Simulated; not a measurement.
# SnS2/HfS2: short-period superlattices, part 2 of 4

How do the layer thicknesses change the gap of SnS2/HfS2? The crystals are SnS2 1T layers and HfS2 1T layers, on a common net of side 3.655 Å (-0.7 % and +0.7 % against typed lattice constants near PBE's). Layer spacings come from each crystal relaxed along the normal on that net, and the joins take the mean spacing. The stacks are then relaxed. The first steps treat the bulk crystals alone.

PBE+D3(BJ) DFT, plane waves, PAW files (the session's first sound run).

So far, gap on path (eV): step 3 (the bulk crystal and its band edges, strain -0.0068 …) 1.26.

## 4. Relaxing along the normal, strain 0.0069, crystal HfS2 1T layers

This step: PBE+D3(BJ) DFT, plane waves, PAW files.

System of this step: HfS2. The structure is trigonal, space group P-3m1 (No. 164). The conventional cell has a = 3.655 Å, b = 3.655 Å, c = 5.850 Å, α = 90.00°, β = 90.00°, γ = 120.00°. S has 3 Hf at 2.56 Å nearest. Hf has 6 S at 2.56 Å nearest. Farther neighbours and most contacts between anions are not listed.

The crystal is held to the common net and relaxed along the normal.

input.yaml reads:

```yaml
crystal:
  lattice:
    - [3.655, 0.0, 0.0]
    - [-1.8275, 3.1653228508, 0.0]
    - [0.0, 0.0, 5.85]
  atoms:
    - { symbol: S, position: [0.3333333333, 0.6666666667, 0.0] }
    - { symbol: Hf, position: [0.0, 0.0, 0.2478632479] }
    - { symbol: S, position: [0.6666666667, 0.3333333333, 0.4957264957] }
kpoints:
  mp_grid: { grid: [8, 8, 4] }
scf:
  occupations: { method: fixed }
  max_iter: 120
hamiltonian:
  xc: pbe
  dispersion: d3bj
output: {}
relax:
  f_tol: 0.01
  max_steps: 40
  cell: { fix: [a, b, angles] }
```

On the command line:

```bash
$ dft run input.yaml --threads 4 --pin off --max-ram 8192MiB --backend cpu --events-out ev --progress --plain --runs-dir out
```

Numbers of over 12 decimals in the logs are rounded to 6 here.

What it wrote:

```text
[...]
Crystal: 3 atoms, lattice volume = 67.680 Å³
Basis set: ecut = 420 eV, 1315 PW (Γ), exchange–correlation on 50×50×80 points (8 copies of the dense FFT grid, shifted against one another)
Bands: 23, of which v1, the nominal top of the filled ones, is band 19 counted from 1 (18 counted from 0)
Symmetry: 12 space group operations
[...]
k-points: 35 of 256
[...]
SCF iter   1: F=—  HF=-17531.145457 eV  |F-HF|=—  |Δ(HF+E_count)|=         —  Δρ=1.43e-3  dr2=7.51e-4  ethr=1.77e-3  ⟨swp⟩=4.9  Hψ=3019  notcnv=0  defer=70
[...]
SCF iter   7: F=-17531.145509 eV  HF=-17531.145509 eV  |F-HF|=1.31e-8  |Δ(HF+E_count)|=   4.28e-7  Δρ=7.16e-6  dr2=6.19e-8  ethr=2.63e-10  ⟨swp⟩=4.9  Hψ=2940  notcnv=0
SCF 1 converged in 7 iterations: F = -17531.145509 eV  dr2 = 6.19e-8
[...]
relax step   1: F+E_penalty+E_count = -17531.14550909 eV  Δ(F+E_penalty+E_count) = +0.000e0 eV  max|allowed force component| = 1.533e-1 eV/Å  Δτ_max = 0.0000 Å  P = -2.408 GPa  Ω = 67.680 Å³  fix = [a, b, alpha, beta, gamma]  reactions: a -2.805, b -2.805 GPa  (7 SCF iters, dr2 threshold 1.00e-7 eV, accepted)
Crystal: 3 atoms, lattice volume = 66.703 Å³
Basis set: ecut = 420 eV, 1291 PW (Γ), exchange–correlation on 50×50×80 points (8 copies of the dense FFT grid, shifted against one another)
[...]
SCF iter   6: F=-17531.147822 eV  HF=-17531.147822 eV  |F-HF|=1.74e-7  |Δ(HF+E_count)|=   2.11e-6  Δρ=1.10e-5  dr2=1.04e-7  ethr=7.89e-10  ⟨swp⟩=5.0  Hψ=3138  notcnv=0
SCF 2 converged in 6 iterations: F = -17531.147822 eV  dr2 = 1.04e-7
relax step   2: F+E_penalty+E_count = -17531.14782219 eV  Δ(F+E_penalty+E_count) = -2.313e-3 eV  max|allowed force component| = 1.756e-1 eV/Å  Δτ_max = 0.0086 Å  P = -0.703 GPa  Ω = 66.703 Å³  energy of the carried Pulay correction = +1.363e-4 eV  fix = [a, b, alpha, beta, gamma]  reactions: a -1.478, b -1.478 GPa  (6 SCF iters, dr2 threshold 3.00e-7 eV, accepted)
Crystal: 3 atoms, lattice volume = 66.294 Å³
[...]
SCF iter   6: F=-17531.150566 eV  HF=-17531.150566 eV  |F-HF|=4.45e-8  |Δ(HF+E_count)|=   6.84e-7  Δρ=7.42e-6  dr2=5.22e-8  ethr=7.89e-10  ⟨swp⟩=4.7  Hψ=2943  notcnv=0
SCF 3 converged in 6 iterations: F = -17531.150566 eV  dr2 = 5.22e-8
relax step   3: F+E_penalty+E_count = -17531.15056579 eV  Δ(F+E_penalty+E_count) = -2.744e-3 eV  max|allowed force component| = 1.509e-4 eV/Å  Δτ_max = 0.0221 Å  P = -1.402 GPa  Ω = 66.294 Å³  energy of the carried Pulay correction = +1.939e-4 eV  fix = [a, b, alpha, beta, gamma]  reactions: a -2.128, b -2.128 GPa  (6 SCF iters, dr2 threshold 3.00e-7 eV, accepted)
[...]
SCF iter   7: F=-17531.150376 eV  HF=-17531.150376 eV  |F-HF|=7.28e-12  |Δ(HF+E_count)|=  2.91e-11  Δρ=5.23e-8  dr2=1.38e-12  ethr=1.00e-12  ⟨swp⟩=5.8  Hψ=3509  notcnv=0
SCF 4 converged in 7 iterations: F = -17531.150376 eV  dr2 = 1.38e-12
relax step   4: F+E_penalty+E_count = -17531.15037643 eV  Δ(F+E_penalty+E_count) = +1.894e-4 eV  max|allowed force component| = 2.635e-4 eV/Å  Δτ_max = 0.0000 Å  P = -1.402 GPa  Ω = 66.294 Å³  fix = [a, b, alpha, beta, gamma]  reactions: a -2.128, b -2.128 GPa  stress off target by 4.81e-2 GPa on what of the cell is left free  SCF on the basis re-selected at this cell (its energy is not comparable with the rows above)  (7 SCF iters)
[...]
SCF converged after 7 iterations
Free energy (F): -17531.150376 eV
[...]
Internal energy: -17531.150376 eV  (E = F + TS)
E sigma→0 (E₀):  -17531.150376 eV
Fermi energy:    9.425339 eV
[...]
--- Forces (eV/Å), atoms counted from 1 ---
  atom   1  S     -0.00000000    -0.00000000    -0.00026353
  atom   2  Hf     0.00000000    -0.00000000     0.00000000
  atom   3  S     -0.00000000     0.00000000     0.00026353
  max |Σ_I F_I| component: 1.85e-17 eV/Å
--- Stress (GPa, compression-positive) ---
       -2.127600       0.000000       0.000000
       -0.000000      -2.127600      -0.000000
        0.000000      -0.000000       0.048060
  P = ⅓ Tr σ = -1.4024 GPa (-14.024 kbar)
--- Relaxed structure (3 steps of the walk, 3 accepted, 1 SCFs on fresh bases) ---
[...]
cell:  # Å, volume = 66.2942 Å³
    - [3.655000, 0, 0]
    - [-1.827500, 3.165323, 0]
    - [0, 0, 5.730203]
  atoms:
    - { symbol: S, position: [0.333333, 0.666667, -0.0023033] }
    - { symbol: Hf, position: [0, 0, 0.247863] }
    - { symbol: S, position: [0.666667, 0.333333, 0.498030] }
```

Wall time 3.4 s (4 threads of Arm Neoverse V1, shared host); peak memory 0.4 GiB; 12 s of CPU time.

Step by step:

```csv
step,energy less that of the first step (eV),largest force component (eV/Å),pressure (GPa),volume (Å³)
1,0.0000,0.1533,-2.41,67.68
2,-0.0023,0.1756,-0.70,66.70
3,-0.0051,0.0002,-1.40,66.29
4*,-0.0049,0.0003,-1.40,66.29
```

Relaxation steps marked * repeat the geometry before them on a plane-wave basis chosen anew for their cell, so energy and pressure can jump there.

The run keeps the 12 symmetry operations that it works with, so distortions that break them were not tested.

| conventional cell, symmetrised | before | after | change |
| --- | --- | --- | --- |
| a (Å) | 3.655 | 3.655 | -0.0 % |
| b (Å) | 3.655 | 3.655 | -0.0 % |
| c (Å) | 5.850 | 5.730 | -2.0 % |
| volume (Å³/atom) | 22.56 | 22.10 | -2.0 % |

The atoms that moved most (Å, as changes of fractional coordinates times the final cell):

```csv
atom,dx,dy,dz,length
S3,0.000,0.000,0.013,0.013
S1,0.000,0.000,-0.013,0.013
```

Final coordinates:

```xyz
3
Lattice="3.6550 0.0000 0.0000 -1.8275 3.1653 0.0000 0.0000 0.0000 5.7302" Properties=species:S:1:pos:R:3 pbc="T T T"
S     0.0000    2.1102   -0.0132
Hf    0.0000    0.0000    1.4203
S     1.8275    1.0551    2.8538
```

Numbers from this step:

```
free energy  : -17531.1504 eV
Fermi energy : 9.425 eV
pressure     : -1.402 GPa
```

The relaxation ends with a largest force component of 2.6e-4 eV/Å.

## 5. Band edges, strain 0.0069, crystal HfS2 1T layers

This step: PBE DFT, plane waves, PAW files.

The band edges of the next crystal.

input.yaml reads:

```yaml
crystal:
  lattice:
    - [3.655, 0.0, 0.0]
    - [-1.8275, 3.1653228508, 0.0]
    - [0.0, 0.0, 5.7302025531]
  atoms:
    - { symbol: S, position: [0.3333333333, 0.6666666667, -0.0023032994] }
    - { symbol: Hf, position: [0.0, 0.0, 0.2478632479] }
    - { symbol: S, position: [0.6666666667, 0.3333333333, 0.4980297952] }
kpoints:
  mp_grid: { grid: [8, 8, 4] }
  band_path: { path: [VBM, CBM], npoints: 24 }
scf:
  occupations: { method: fixed }
  max_iter: 120
hamiltonian:
  xc: pbe
output:
  eigenvalues: true
checkpoint:
  write: HfS2.run
  compress: false
  write_wavefunctions: false
```

What it wrote:

```text
[...]
Crystal: 3 atoms, lattice volume = 66.294 Å³
Basis set: ecut = 420 eV, 1291 PW (Γ)
Bands: 23, of which v1, the nominal top of the filled ones, is band 19 counted from 1 (18 counted from 0)
Symmetry: 12 space group operations
[...]
k-points: 35 of 256
[...]
SCF iter   1: F=—  HF=-17530.150098 eV  |F-HF|=—  |Δ(HF+E_count)|=         —  Δρ=1.49e-3  dr2=8.58e-4  ethr=1.77e-3  ⟨swp⟩=4.9  Hψ=3034  notcnv=0  defer=68
[...]
SCF iter   7: F=-17530.149995 eV  HF=-17530.149995 eV  |F-HF|=2.37e-8  |Δ(HF+E_count)|=   3.54e-7  Δρ=5.34e-6  dr2=3.18e-8  ethr=2.63e-10  ⟨swp⟩=5.1  Hψ=2748  notcnv=0
SCF 1 converged in 7 iterations: F = -17530.149995 eV  dr2 = 3.18e-8
[...]
SCF converged after 7 iterations
Free energy (F): -17530.149995 eV
[...]
Internal energy: -17530.149995 eV  (E = F + TS)
E sigma→0 (E₀):  -17530.149995 eV
Fermi energy:    9.425415 eV
[...]
--- Band table (eV; the first three rows and the last of 35) ---
  k-point 0: bands = [... 15 lower, 6.3892, 9.1248, 9.1248, 9.4254, 11.1775, 11.1775, 11.8578, 14.5327]
  k-point 1: bands = [... 15 lower, 6.4164, 8.4785, 9.0342, 9.0342, 11.1482, 11.1482, 12.0044, 14.7913]
  k-point 2: bands = [... 15 lower, 6.4449, 7.3801, 8.9460, 8.9460, 11.1183, 11.1183, 12.0548, 15.0838]
  k-point 34: bands = [... 15 lower, 6.0959, 6.8547, 7.4328, 7.7331, 11.6319, 12.6099, 12.8058, 14.9364]
```

Elapsed: 2.5 s, on 4 threads; peak memory 0.36 GiB.

Numbers from this step:

```yaml
free_energy: -17530.1500 eV
gap_on_the_k_mesh: 0.9186 eV
gap_on_path: 0.9186 eV, by band count; negative where bands overlap
edge_places_on_path: 0, 1.134 1/A along the path
```

The electronic bands at the labelled points (eV, zero at the Fermi level (highest filled level under fixed occupations); v1 is the highest filled band, c1 the lowest empty one):

| point | v4 | v3 | v2 | v1 | c1 | c2 | c3 | c4 |
| --- | --- | --- | --- | --- | --- | --- | --- | --- |
| VBM | -3.04 | -0.30 | -0.30 | 0.00 | 1.75 | 1.75 | 2.43 | 5.11 |
| halfway | -2.69 | -2.56 | -1.41 | -1.05 | 1.37 | 2.99 | 3.25 | 5.17 |
| CBM | -2.87 | -2.48 | -1.28 | -0.97 | 0.92 | 3.73 | 3.79 | 5.49 |

The electronic bands as a text plot (rows in eV, shown from -5.2 to 4.7 only; labels by their first letter):

```
    4.5 |             ++
    4.1 |
    3.7 |                                  ++++++++++++++++++++++
    3.2 |                      +++++++++++++++++
    2.8 |           ++++++++++++++++++
    2.4 |+++++++++++  +++++++++
    2.0 |   ++++++++++
    1.6 |+++++++++++++++++++++++++++
    1.2 |                           +++++++++++++++++++++
    0.8 |                                                ++++++++
    0.4 |
    0.0 |*************
   -0.5 |***********  *********
   -0.9 |        ************  *******                     ******
   -1.3 |             **     ****************   *****************
   -1.7 |               *****            ***********
   -2.1 |                    *****              *******
   -2.5 |                         **************       **********
   -2.9 |***************************            *****************
   -3.3 |           ****************
   -3.7 |                           *****************************
   -4.1 |                    *******************
   -4.6 |           *********                   ****
   -5.0 |***********                                *************
         V                                                      C
```

The searched edges give 0.919 eV, as on the mesh.

## 6. Relaxation, stack SnS2 12 / HfS2 6, atomic layers of each crystal 12×6

This step: PBE+D3(BJ) DFT, plane waves, PAW files.

System of this step: SnS2 (12) / HfS2 (6). The cell holds 18 atoms: 12 S, 4 Sn and 2 Hf. Cell: a = 3.655 Å, b = 3.655 Å, c = 34.780 Å, α = 90.0°, β = 90.0°, γ = 120.0°. Regions: 0: SnS2, 12 atoms (8 S and 4 Sn); 1: HfS2, 6 atoms (4 S and 2 Hf). The structure's axis is c.

The stack is relaxed at a fixed cell, since the spacings at the joins were only estimated. The total length stays as laid.

input.yaml reads:

```yaml
crystal:
  lattice:
    - [3.655, 0.0, 0.0]
    - [-1.8275, 3.1653228508, 0.0]
    - [0.0, 0.0, 34.7798311682]
  atoms:
    - { symbol: S, position: [0.3333333333, 0.6666666667, 0.0] }
    - { symbol: Sn, position: [0.0, 0.0, 0.0426503107] }
    - { symbol: S, position: [0.6666666667, 0.3333333333, 0.0853006213] }
    - { symbol: S, position: [0.3333333333, 0.6666666667, 0.1676217601] }
    - { symbol: Sn, position: [0.0, 0.0, 0.2102720707] }
    - { symbol: S, position: [0.6666666667, 0.3333333333, 0.2529223814] }
    - { symbol: S, position: [0.3333333333, 0.6666666667, 0.3352435201] }
    - { symbol: Sn, position: [0.0, 0.0, 0.3778938308] }
    - { symbol: S, position: [0.6666666667, 0.3333333333, 0.4205441415] }
    - { symbol: S, position: [0.3333333333, 0.6666666667, 0.5028652802] }
    - { symbol: Sn, position: [0.0, 0.0, 0.5455155909] }
    - { symbol: S, position: [0.6666666667, 0.3333333333, 0.5881659015] }
    - { symbol: S, position: [0.3333333333, 0.6666666667, 0.6704881511] }
    - { symbol: Hf, position: [0.0, 0.0, 0.7117047108] }
    - { symbol: S, position: [0.6666666667, 0.3333333333, 0.7529212706] }
    - { symbol: S, position: [0.3333333333, 0.6666666667, 0.835244631] }
    - { symbol: Hf, position: [0.0, 0.0, 0.8764611907] }
    - { symbol: S, position: [0.6666666667, 0.3333333333, 0.9176777504] }
kpoints:
  mp_grid: { grid: [8, 8, 2] }
scf:
  occupations: { method: fixed }
  max_iter: 120
hamiltonian:
  xc: pbe
  dispersion: d3bj
output:
  eigenvalues: false
  forces: true
relax:
  f_tol: 0.02
  max_steps: 40
```

What it wrote:

```text
settings of this run that can trade accuracy for cost: output.eigenvalues: false. Do not mix this run's numbers with those of runs without the same settings; the input reference describes each key
[...]
Crystal: 18 atoms, lattice volume = 402.377 Å³
Basis set: ecut = 420 eV, 7725 PW (Γ), exchange–correlation on 50×50×480 points (8 copies of the dense FFT grid, shifted against one another)
Bands: 108, of which v1, the nominal top of the filled ones, is band 90 counted from 1 (89 counted from 0)
Symmetry: 12 space group operations
[...]
k-points: 20 of 128
[...]
SCF iter   1: F=—  HF=-66383.892508 eV  |F-HF|=—  |Δ(HF+E_count)|=         —  Δρ=1.25e-3  dr2=7.52e-3  ethr=1.77e-3  ⟨swp⟩=5.0  Hψ=6842  notcnv=0  defer=296
[...]
SCF iter   6: F=-66383.895186 eV  HF=-66383.895188 eV  |F-HF|=1.70e-6  |Δ(HF+E_count)|=   5.24e-7  Δρ=1.47e-5  dr2=3.00e-6  ethr=5.56e-9  ⟨swp⟩=4.0  Hψ=7065  notcnv=0
SCF 1 converged in 6 iterations: F = -66383.895186 eV  dr2 = 3.00e-6
[...]
relax step   1: F+E_penalty+E_count = -66383.89518650 eV  Δ(F+E_penalty+E_count) = +0.000e0 eV  max|allowed force component| = 1.287e-2 eV/Å  Δτ_max = 0.0000 Å  (6 SCF iters, dr2 threshold 1.00e-5 eV, accepted)
[...]
SCF iter   4: F=-66383.895189 eV  HF=-66383.895189 eV  |F-HF|=7.35e-9  |Δ(HF+E_count)|=   2.31e-7  Δρ=2.19e-6  dr2=5.52e-8  ethr=5.56e-11  ⟨swp⟩=4.0  Hψ=6659  notcnv=0
SCF 2 converged in 4 iterations: F = -66383.895189 eV  dr2 = 5.52e-8
relax step   2: F+E_penalty+E_count = -66383.89518869 eV  Δ(F+E_penalty+E_count) = -2.194e-6 eV  max|allowed force component| = 1.256e-2 eV/Å  Δτ_max = 0.0000 Å  (4 SCF iters, accepted)
SCF converged after 4 iterations
Free energy (F): -66383.895189 eV
[...]
Internal energy: -66383.895189 eV  (E = F + TS)
E sigma→0 (E₀):  -66383.895189 eV
Fermi energy:    7.646284 eV
[...]
--- Forces (eV/Å), atoms counted from 1 ---
  atom   1  S      0.00000000     0.00000000     0.01028580
  atom   2  Sn    -0.00000000     0.00000000    -0.00571803
  atom   3  S     -0.00000000    -0.00000000    -0.00084681
  atom   4  S      0.00000000     0.00000000    -0.00143915
  atom   5  Sn     0.00000000    -0.00000000     0.00011883
  atom   6  S      0.00000000    -0.00000000    -0.00052863
  atom   7  S      0.00000000     0.00000000     0.00052863
  atom   8  Sn    -0.00000000     0.00000000    -0.00011883
  atom   9  S      0.00000000    -0.00000000     0.00143915
  atom  10  S     -0.00000000     0.00000000     0.00084681
  atom  11  Sn     0.00000000    -0.00000000     0.00571803
  atom  12  S      0.00000000    -0.00000000    -0.01028580
  atom  13  S      0.00000000    -0.00000000    -0.01255854
  atom  14  Hf     0.00000000     0.00000000     0.00935366
  atom  15  S     -0.00000000     0.00000000     0.00011598
  atom  16  S      0.00000000    -0.00000000    -0.00011598
  atom  17  Hf    -0.00000000    -0.00000000    -0.00935366
  atom  18  S      0.00000000     0.00000000     0.01255854
  max |Σ_I F_I| component: 1.85e-17 eV/Å
--- Relaxed structure (2 steps of the walk, 2 accepted, 0 SCFs on fresh bases) ---
  F+E_penalty+E_count = -66383.89518869 eV   max|allowed force component| = 1.256e-2 eV/Å
  atoms:
    - { symbol: S, position: [0.333333, 0.666667, 1.666665532436736e-11] }
    - { symbol: Sn, position: [0.0, 0.0, 0.042650] }
    - { symbol: S, position: [0.666667, 0.333333, 0.085301] }
    - { symbol: S, position: [0.333333, 0.666667, 0.167622] }
    - { symbol: Sn, position: [0.0, 0.0, 0.210272] }
    - { symbol: S, position: [0.666667, 0.333333, 0.252922] }
    - { symbol: S, position: [0.333333, 0.666667, 0.335244] }
    - { symbol: Sn, position: [0.0, 0.0, 0.377894] }
    - { symbol: S, position: [0.666667, 0.333333, 0.420544] }
    - { symbol: S, position: [0.333333, 0.666667, 0.502865] }
    - { symbol: Sn, position: [0.0, 0.0, 0.545516] }
    - { symbol: S, position: [0.666667, 0.333333, 0.588166] }
    - { symbol: S, position: [0.333333, 0.666667, 0.670488] }
    - { symbol: Hf, position: [0.0, 0.0, 0.711705] }
    - { symbol: S, position: [0.666667, 0.333333, 0.752921] }
    - { symbol: S, position: [0.333333, 0.666667, 0.835245] }
    - { symbol: Hf, position: [0.0, 0.0, 0.876461] }
    - { symbol: S, position: [0.666667, 0.333333, 0.917678] }
[...]
```

Run time: 18 s. Hardware: 4 threads; peak memory 1.6 GiB; 69 s of CPU time.

No atom moved by 0.005 Å in the relaxation.

This step gave:

| Quantity | Value |
| --- | --- |
| free energy | -66383.8952 eV |
| Fermi energy | 7.646 eV |

The largest force component on a free atom ends at 0.013 eV/Å.

[end of part 2 of 4]

[Logs are printed without paths, hosts, clocks, repeated set-up lines and the standing remarks that a program may print on its own settings, such as how far it seeks lower states.]

[Hosts, paths, dates, database ids (printed as entryN), source tags and the programs' standing remarks are cut or masked in the printed files.]
